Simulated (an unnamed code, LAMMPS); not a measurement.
# Liquid Cu37Al22Si42 (at. %) at 1600 K (79 atoms): cost and accuracy of settings, part 2 of 3

Aim: see how far forces, energy and pressure of liquid Cu37Al22Si42 (at. %) at 1600 K (79 atoms) move when the settings change, and what each change costs. A setting counts as converged where the r.m.s. difference of forces stays under 1 % of the r.m.s. force.

unnamed code; Kohn-Sham DFT, PBE, PAW (set soft_2), plane waves.

The cell: 29 Cu, 17 Al and 33 Si. The network of bonds at the start is that of the classical potential that made the cell. Only the Γ point is sampled in the main run, in a cell whose shortest periodic width is 11 Å.

So far. Step 4 (K-mesh 2×2×2): Forces differ from the reference by 154 meV/Å r.m.s., 20 % of their size, far over a tolerance of 1 %; the energy by -18 meV/atom and the pressure by -0.35 GPa. It took 50 s and 13 cycles; the reference's time can't be set against it, since the two runs asked for unlike analyses. This is the tighter run, so the reference isn't converged in this setting (nor is this run shown to be).

## 5. Cutoff 250 eV

The basis is cut, and this run measures the price in accuracy. It goes from 420 to 250 eV.

File input.yaml:

```yaml
crystal:
  lattice:
    - [11.34996, 0.0, 0.0]
    - [0.0, 11.34996, 0.0]
    - [0.0, 0.0, 11.34996]
  atoms:
    [... the 79 atom lines of step 3 ...]
kpoints:
  mp_grid: { grid: [1, 1, 1] }
hamiltonian:
  xc: pbe
scf:
  occupations: { method: fermi_dirac, width: 0.05 }
output:
  forces: true
  stress: true
  populations: intrinsic
  dos:
    method: { smearing: { sigma: 0.15 } }
    de: 0.1
    projected: { site_lists: { Al: [Al], Cu: [Cu], Si: [Si] } }
  eigenvalues: true
basis:
  ecutwfc: "250 eV"
```

The run is started by

```sh
dft run input.yaml --threads 8 --pin off --max-ram 15872MiB --backend cpu --events-out ev --progress --plain --runs-dir out
```

Numbers of over 12 decimals in the logs are rounded to 6 here.

Log:

```text
Warning: basis.ecutwfc = 250 eV is below the records' recommended 420 eV, and the density's cutoff is lower with it unless basis.ecutrho_ratio is high enough to keep the records' density cutoff: compare with a run at a higher cutoff
[...]
Crystal: 79 atoms, lattice volume = 1462.120 Å³
Basis set: ecut = 250 eV, 13205 PW (Γ), exchange–correlation on 120×120×120 points (8 copies of the dense FFT grid, shifted against one another)
Bands: 446, of which v1, the nominal top of the filled ones, is band 367 counted from 1 (366 counted from 0)
Symmetry: 1 space group operations
[...]
k-points: 1
[...]
SCF iter   1: F=—  HF=-222147.027804 eV  |F-HF|=—  |Δ(HF+E_count)|=         —  Δρ=2.46e-2  dr2=4.92e0  ethr=1.77e-3  ⟨swp⟩=6.0  Hψ=1756  notcnv=0  defer=3
[...]
SCF iter  15: F=-222139.761969 eV  HF=-222139.761969 eV  |F-HF|=2.01e-9  |Δ(HF+E_count)|=   3.46e-9  Δρ=4.96e-7  dr2=8.44e-9  ethr=1.36e-11  ⟨swp⟩=3.0  Hψ=1070  notcnv=0
SCF 1 converged in 15 iterations: F = -222139.761969 eV  dr2 = 8.44e-9
[...]
SCF converged after 15 iterations
Free energy (F): -222139.761969 eV
[...]
Internal energy: -222139.447830 eV  (E = F + TS)
E sigma→0 (E₀):  -222139.604900 eV
Entropy (-TS):   -0.314139 eV (-3.976 meV/atom)
Fermi energy:    8.032818 eV
[...]
--- Forces (eV/Å), atoms counted from 1 ---
  atom   1  Cu    -0.43878527     0.27486585     1.09341683
  atom   2  Cu     0.79542603     0.50620063    -0.22051707
  atom   3  Cu    -0.25828580    -0.21000969     0.05926099
  atom   4  Cu     0.24381608     0.14407684    -0.37091465
  atom   5  Cu     1.81225607     1.44593435     1.83256323
  atom   6  Cu    -0.05361011     0.41142449    -0.58847412
  atom   7  Cu    -0.13043489     0.08239230     0.07757611
  atom   8  Cu    -3.25237635    -1.81651752    -0.89506755
  atom   9  Cu    -0.48742865     0.44753496     0.20652406
  atom  10  Cu     0.03894745    -1.04098662    -0.05515036
  atom  11  Cu    -0.29724550     0.26680964     0.83519076
  atom  12  Cu    -0.82163857    -0.44916024     0.11620532
  atom  13  Cu     1.00087245    -0.02519841    -1.16447720
  atom  14  Cu    -0.01851220    -0.32870920    -0.14579590
[...]
atom  78  Si     1.11435398     0.00017840    -0.78613447
  atom  79  Si     0.44639142     0.10129961    -0.65750870
  max |Σ_I F_I| component: 1.13e-4 eV/Å
--- Stress (GPa, compression-positive) ---
       -4.867202       0.315978      -0.384184
        0.315978      -5.283722       0.023028
       -0.384184       0.023028      -2.619824
  P = ⅓ Tr σ = -4.2569 GPa (-42.569 kbar)
--- Band table (eV) ---
[...]
--- intrinsic populations: 79 sites ---
  site symbol       q [e]
     0     Cu     18.6222
     1     Cu     18.4696
     2     Cu     18.5581
[...]
78     Si      4.2328
  spilling = 0.000000 (of n_electrons = 734.000000)
```

Wall time 3.4 s (8 threads of AMD EPYC 9R45, shared host); peak memory 1.3 GiB; 24 s of CPU time.

The program notes that the cutoff lies under the one recommended for these potentials.

Forces differ from the reference by 60 meV/Å r.m.s., 7.8 % of their size, far over a tolerance of 1 %; the energy by +890 meV/atom and the pressure by +1.0 GPa. The setting is coarser than the default on purpose.

## 6. Own harder PAW set (900 eV)

The potentials are swapped, which tests an error that a higher cutoff doesn't remove. The valence count goes from 734 to 870 electrons, so the frozen core changes too. Besides, the cutoff goes from 420 to 900 eV.

This step: Kohn-Sham DFT, PBE, PAW (dft set), plane waves (unnamed code).

input.yaml, the sections that differ from step 5:

```yaml
hamiltonian:
  xc: pbe
  pseudopotentials: { kind: paw, source: dft }
output:
  forces: true
  stress: true
  populations: true
  dos:
    method: { smearing: { sigma: 0.1 } }
    de: 0.1
    projected: { site_lists: { Al: [Al], Cu: [Cu], Si: [Si] } }
  eigenvalues: true
# crystal, kpoints, scf: as in step 5
# basis: removed
```

Log:

```text
[...]
Crystal: 79 atoms, lattice volume = 1462.120 Å³
Basis set: ecut = 900 eV, 89583 PW (Γ), exchange–correlation on 240×240×240 points (8 copies of the dense FFT grid, shifted against one another)
Bands: 522, of which v1, the nominal top of the filled ones, is band 435 counted from 1 (434 counted from 0)
Symmetry: 1 space group operations
[...]
k-points: 1
[...]
SCF iter   1: F=—  HF=-254500.847236 eV  |F-HF|=—  |Δ(HF+E_count)|=         —  Δρ=3.01e-1  dr2=1.95e3  ethr=3.10e-3  ⟨swp⟩=8.0  Hψ=2437  notcnv=0
[...]
SCF iter  17: F=—  HF=-254396.893473 eV  |F-HF|=—  |Δ(HF+E_count)|=   4.21e-8  Δρ=2.93e-6  dr2=1.39e-7  ethr=1.15e-11  ⟨swp⟩=14.0  Hψ=2827  notcnv=0
SCF iter  18: F=-254396.893473 eV  HF=-254396.893473 eV  |F-HF|=2.31e-8  |Δ(HF+E_count)|=   1.77e-8  Δρ=1.32e-6  dr2=4.61e-8  ethr=1.15e-11  ⟨swp⟩=4.0  Hψ=1539  notcnv=0
SCF 1 converged in 18 iterations: F = -254396.893473 eV  dr2 = 4.61e-8
[...]
SCF converged after 18 iterations
Free energy (F): -254396.893473 eV
[...]
Internal energy: -254396.567606 eV  (E = F + TS)
E sigma→0 (E₀):  -254396.730540 eV
Entropy (-TS):   -0.325867 eV (-4.125 meV/atom)
Fermi energy:    8.576478 eV
[...]
Σ components = -254396.893473   (vs F -254396.893473, Δ=0.00e0)
--- Forces (eV/Å), atoms counted from 1 ---
  atom   1  Cu    -0.46699451     0.29642568     1.24033531
  atom   2  Cu     0.92787232     0.63156924    -0.17733745
  atom   3  Cu    -0.35305425    -0.19830340     0.06516152
  atom   4  Cu     0.26329775     0.19857240    -0.50251789
[...]
atom  79  Si     0.42133911     0.12637874    -0.65068913
  max |Σ_I F_I| component: 5.55e-5 eV/Å
--- Stress (GPa, compression-positive) ---
       -5.850260       0.293673      -0.301299
        0.293673      -6.291252       0.056781
       -0.301299       0.056781      -3.687550
  P = ⅓ Tr σ = -5.2764 GPa (-52.764 kbar)
--- Band table (eV) ---
[...]
--- Löwdin populations: 79 sites ---
  site symbol       q [e]
     0     Cu     18.5425
     1     Cu     18.3773
     2     Cu     18.4857
[...]
78     Si      4.1755
  spilling = 0.006036 (of n_electrons = 870.000000)
```

Run time: 21 s. Hardware: 8 threads; peak memory 6.3 GiB.

Keys that differ from the reference: hamiltonian.pseudopotentials.kind = "paw" and hamiltonian.pseudopotentials.source = "dft".

Forces differ from the reference by 1.8 meV/Å r.m.s., 0.24 % of their size. It took 21 s and 18 cycles; the reference's time can't be set against it, since the two runs asked for unlike analyses.

## 7. Cutoff 350 eV

The basis is cut, and this run measures the price in accuracy. It goes from 420 to 350 eV.

This step: Kohn-Sham DFT, PBE, PAW (set soft_2), plane waves (unnamed code).

input.yaml: that of step 6 with these lines changed.

```diff
@@ -11,3 +11,2 @@
   xc: pbe
-  pseudopotentials: { kind: paw, source: dft }
 scf:
@@ -17,3 +16,3 @@
   stress: true
-  populations: true
+  populations: intrinsic
   dos:
@@ -23 +22,3 @@
   eigenvalues: true
+basis:
+  ecutwfc: "350 eV"
```

Log:

```text
[...]
Crystal: 79 atoms, lattice volume = 1462.120 Å³
Basis set: ecut = 350 eV, 21823 PW (Γ), exchange–correlation on 144×144×144 points (8 copies of the dense FFT grid, shifted against one another)
Bands: 446, of which v1, the nominal top of the filled ones, is band 367 counted from 1 (366 counted from 0)
Symmetry: 1 space group operations
[...]
k-points: 1
[...]
SCF iter   1: F=—  HF=-222209.733531 eV  |F-HF|=—  |Δ(HF+E_count)|=         —  Δρ=5.33e-3  dr2=1.49e0  ethr=1.77e-3  ⟨swp⟩=6.0  Hψ=1778  notcnv=0  defer=6
[...]
SCF iter  13: F=—  HF=-222209.492999 eV  |F-HF|=—  |Δ(HF+E_count)|=   7.19e-9  Δρ=3.03e-6  dr2=1.36e-7  ethr=8.71e-11  ⟨swp⟩=2.0  Hψ=774  notcnv=0  defer=41
SCF iter  14: F=-222209.492999 eV  HF=-222209.492999 eV  |F-HF|=1.50e-8  |Δ(HF+E_count)|=   1.21e-8  Δρ=1.24e-6  dr2=3.23e-8  ethr=1.36e-11  ⟨swp⟩=10.0  Hψ=1696  notcnv=0
SCF 1 converged in 14 iterations: F = -222209.492999 eV  dr2 = 3.23e-8
[...]
SCF converged after 14 iterations
Free energy (F): -222209.492999 eV
[...]
Internal energy: -222209.167095 eV  (E = F + TS)
E sigma→0 (E₀):  -222209.330047 eV
Entropy (-TS):   -0.325904 eV (-4.125 meV/atom)
Fermi energy:    8.083578 eV
[...]
Σ components = -222209.492999   (vs F -222209.492999, Δ=0.00e0)
--- Forces (eV/Å), atoms counted from 1 ---
  atom   1  Cu    -0.47010586     0.29385862     1.23568530
  atom   2  Cu     0.93310507     0.63373624    -0.17797512
  atom   3  Cu    -0.34917462    -0.19957921     0.06296215
  atom   4  Cu     0.26313383     0.19672114    -0.50472618
[...]
atom  79  Si     0.42042411     0.12581974    -0.65280009
  max |Σ_I F_I| component: 3.72e-5 eV/Å
--- Stress (GPa, compression-positive) ---
       -5.827850       0.292900      -0.305464
        0.292900      -6.264202       0.052858
       -0.305464       0.052858      -3.659070
  P = ⅓ Tr σ = -5.2504 GPa (-52.504 kbar)
--- Band table (eV) ---
[...]
--- intrinsic populations: 79 sites ---
  site symbol       q [e]
     0     Cu     18.6140
     1     Cu     18.4449
     2     Cu     18.5421
[...]
78     Si      4.2434
  spilling = 0.000000 (of n_electrons = 734.000000)
```

Run time: 4.7 s. Hardware: 8 threads; peak memory 1.8 GiB.

Forces differ from the reference by 2.2 meV/Å r.m.s., 0.29 % of their size, well within a tolerance of 1 %; the energy by +7.1 meV/atom and the pressure by +0.032 GPa.

## 8. Other settings

Changed here: scf.mixing.algorithm = "broyden", scf.mixing.beta = 0.5 and scf.mixing.preconditioner = "none".

input.yaml, the sections that differ from step 7:

```yaml
scf:
  occupations: { method: fermi_dirac, width: 0.05 }
  mixing: { algorithm: broyden, beta: 0.5, preconditioner: none }
output:
  forces: true
  stress: true
  populations: true
  dos:
    method: { smearing: { sigma: 0.15 } }
    de: 0.1
    projected: { site_lists: { Al: [Al], Cu: [Cu], Si: [Si] } }
  eigenvalues: true
# crystal, kpoints, hamiltonian: as in step 7
# basis: removed
```

Log:

```text
[...]
Crystal: 79 atoms, lattice volume = 1462.120 Å³
Basis set: ecut = 420 eV, 28425 PW (Γ), exchange–correlation on 160×160×160 points (8 copies of the dense FFT grid, shifted against one another)
Bands: 446, of which v1, the nominal top of the filled ones, is band 367 counted from 1 (366 counted from 0)
Symmetry: 1 space group operations
[...]
k-points: 1
[...]
SCF iter   1: F=—  HF=-222210.297276 eV  |F-HF|=—  |Δ(HF+E_count)|=         —  Δρ=5.31e-3  dr2=1.48e0  ethr=1.77e-3  ⟨swp⟩=5.0  Hψ=1683  notcnv=0  defer=36
SCF iter   2: F=—  HF=-222211.792303 eV  |F-HF|=—  |Δ(HF+E_count)|=    1.50e0  Δρ=1.59e-2  dr2=2.50e1  ethr=2.02e-4  ⟨swp⟩=3.0  Hψ=1024  notcnv=0  defer=46  κ⁻¹=1.0e0(r=1)
[...]
SCF iter  26: F=—  HF=-222210.055920 eV  |F-HF|=—  |Δ(HF+E_count)|=   7.97e-9  Δρ=2.13e-6  dr2=2.91e-7  ethr=5.68e-11  ⟨swp⟩=2.0  Hψ=450  notcnv=0  defer=41  κ⁻¹=4.8e-4(r=8)
SCF iter  27: F=-222210.055920 eV  HF=-222210.055920 eV  |F-HF|=8.84e-8  |Δ(HF+E_count)|=   8.88e-9  Δρ=1.74e-6  dr2=9.37e-8  ethr=1.36e-11  ⟨swp⟩=10.0  Hψ=1838  notcnv=0
SCF 1 converged in 27 iterations: F = -222210.055920 eV  dr2 = 9.37e-8
[...]
SCF converged after 27 iterations
Stability not checked: this state was not tested for a lower state beside it, because the mixer in use, unlike msr1, does not test its closes by its own steps (another_mixer; see scf.mixing.algorithm and scf.lower_state_search)
Free energy (F): -222210.055920 eV
[...]
Internal energy: -222209.729749 eV  (E = F + TS)
E sigma→0 (E₀):  -222209.892834 eV
Entropy (-TS):   -0.326172 eV (-4.129 meV/atom)
Fermi energy:    8.084550 eV
[...]
Σ components = -222210.055920   (vs F -222210.055920, Δ=0.00e0)
--- Forces (eV/Å), atoms counted from 1 ---
  atom   1  Cu    -0.46752157     0.29447985     1.23530531
  atom   2  Cu     0.92695036     0.63279951    -0.17622785
  atom   3  Cu    -0.35217486    -0.19666421     0.06435792
  atom   4  Cu     0.26178914     0.19879335    -0.50257229
[...]
atom  79  Si     0.42059736     0.12614467    -0.64893986
  max |Σ_I F_I| component: 2.90e-5 eV/Å
--- Stress (GPa, compression-positive) ---
       -5.856168       0.292902      -0.302456
        0.292902      -6.297935       0.055722
       -0.302456       0.055722      -3.691763
  P = ⅓ Tr σ = -5.2820 GPa (-52.820 kbar)
--- Band table (eV) ---
[...]
--- Löwdin populations: 79 sites ---
  site symbol       q [e]
     0     Cu     18.5535
     1     Cu     18.4050
     2     Cu     18.4984
[...]
78     Si      4.1725
  spilling = 0.007402 (of n_electrons = 734.000000)
```

Elapsed: 8.2 s, on 8 threads; peak memory 2.2 GiB; 59 s of CPU time.

Forces differ from the reference by 0.008 meV/Å r.m.s., 0.001 % of their size, well within a tolerance of 1 %.

## 9. The ladder side by side

Differences are against the plane-wave reference (Kohn-Sham DFT, PBE, PAW (set soft_2), plane waves), whose r.m.s. force component is 0.760 eV/Å. Energies are set beside the reference only for runs with its functional, potentials and electron count. The program adds a Pulay correction for the finite basis to its stress, so pressure follows the cutoff otherwise than in a code without one. Times are for 8 threads of AMD EPYC 9R45, shared host. The reference's time includes ELF and grids, which some other runs skip.

```tsv
run	Δ force, r.m.s. (meV/Å)	share of r.m.s. force (%)	Δ energy (meV/atom)	Δ pressure (GPa)	cycles	time	host memory (GiB)
reference	-	-	-	-	14	6.3 s	2.2
k-mesh 2×2×2	154	20.2	-17.7	-0.347	13	50 s	12
cutoff 250 eV	59.5	7.83	890	1.02	15	3.4 s	1.3
own harder PAW set (900 eV)	1.84	0.242	-	0.0056	18	21 s	6.3
cutoff 350 eV	2.23	0.293	7.13	0.0316	14	4.7 s	1.8
scf.mixing.algorithm = "broyden", scf.mixing.beta = 0.5 and scf.mixing.preconditioner = "none"	0.008	0.001	0	0	27	8.2 s	2.2
```

## 10. The reference in detail

The comparisons rest on this run, so its electronic structure is set out here.

Length of the force by element:

```tsv
element	coordination	atoms	mean length of the force (eV/Å)	spread	least	most
Al	all	17	0.749	0.598	0.161	2.55
Cu	all	29	1.14	0.834	0.133	3.94
Si	all	33	1.17	0.735	0.297	3.06
```

Löwdin charges by element (they lack the spilled electrons, 0.069 e an atom on average):

```tsv
element	coordination	atoms	mean charge (e)	spread	least	most
Al	all	17	-0.146	0.125	-0.384	0.0296
Cu	all	29	0.553	0.0686	0.406	0.723
Si	all	33	-0.246	0.0895	-0.476	-0.0645
```

States in the cell by windows of 0.5 eV, zero at the Fermi level; the larger projections on atomic orbitals stand beside the total:

```tsv
from (eV)	to (eV)	total	Cu d	Si p	Al p	Si s	Cu s	Al s
-10	-9.5	5.5	0.1	1.1	0.4	2.9	0.8	0.2
-9.5	-9	8.1	0.2	1.4	1.0	4.1	0.8	0.6
-9	-8.5	6.8	0.2	1.2	0.7	3.3	0.8	0.6
-8.5	-8	9.2	0.4	1.7	1.0	4.5	0.9	0.6
-8	-7.5	7.7	0.5	1.5	0.8	3.5	0.6	0.7
-7.5	-7	10.2	1.1	1.8	0.7	5.1	0.7	0.7
-7	-6.5	9.2	1.1	1.8	1.0	3.4	0.7	1.2
-6.5	-6	7.9	1.1	2.0	0.6	2.6	0.5	1.0
-6	-5.5	9.8	2.0	2.9	1.2	1.2	0.9	1.5
-5.5	-5	17.9	5.7	5.5	1.8	1.3	1.5	2.0
-5	-4.5	26.5	13.4	7.4	1.8	1.0	1.4	1.1
-4.5	-4	43.4	29.2	8.2	2.3	0.9	1.4	1.1
-4	-3.5	71.7	58.6	7.2	2.7	0.9	1.1	0.9
-3.5	-3	76.5	65.2	5.4	2.6	1.0	1.1	0.8
-3	-2.5	70.1	58.6	5.3	2.5	1.4	1.1	0.9
-2.5	-2	42.5	30.2	5.7	2.5	1.5	1.2	1.0
-2	-1.5	16.2	6.4	4.7	2.3	1.0	0.8	0.7
-1.5	-1	15.9	3.3	6.6	2.0	1.6	1.0	0.8
-1	-0.5	18.0	2.6	7.9	2.3	2.0	1.2	1.2
-0.5	0	18.5	1.9	8.5	3.2	1.7	1.1	1.0
0	0.5	19.2	1.6	9.0	3.2	1.6	1.3	1.2
0.5	1	18.3	1.2	8.2	3.4	1.3	1.5	1.3
1	1.5	20.8	1.1	8.8	4.1	1.5	1.6	1.4
1.5	2	18.5	0.7	7.8	3.5	1.1	1.7	1.0
2	2.5	16.2	0.6	6.1	3.4	0.9	1.4	1.3
2.5	3	19.1	0.5	7.0	4.0	1.0	2.1	0.9
```

The curve was stored every 0.10 eV, coarse against its broadening of 0.08 eV, so these counts are rough.

Between -26 and -10 eV lie 11 more states.

The stored curve holds about 503 of the 734 electrons; the rest, give or take the few that broadening carries across the Fermi level, lie in deeper levels below its range.

The levels nearest the highest filled one (over half full), pooled over k-points and spins:

```tsv
level less the highest filled one (eV)	occupation
-0.282	2.00
-0.218	1.98
-0.176	1.96
-0.0883	1.79
-0.0723	1.72
0	1.18
0.0535	0.66
0.0736	0.496
0.144	0.149
0.208	0.044
0.247	0.02
0.312	0.006
```

(Part 2 of 3 ends here.)

[Logs are printed without paths, hosts, clocks, repeated set-up lines and the standing remarks that a program may print on its own settings, such as how far it seeks lower states.]

[Hosts, paths, dates, database ids (printed as entryN), source tags and the programs' standing remarks are cut or masked in the printed files.]
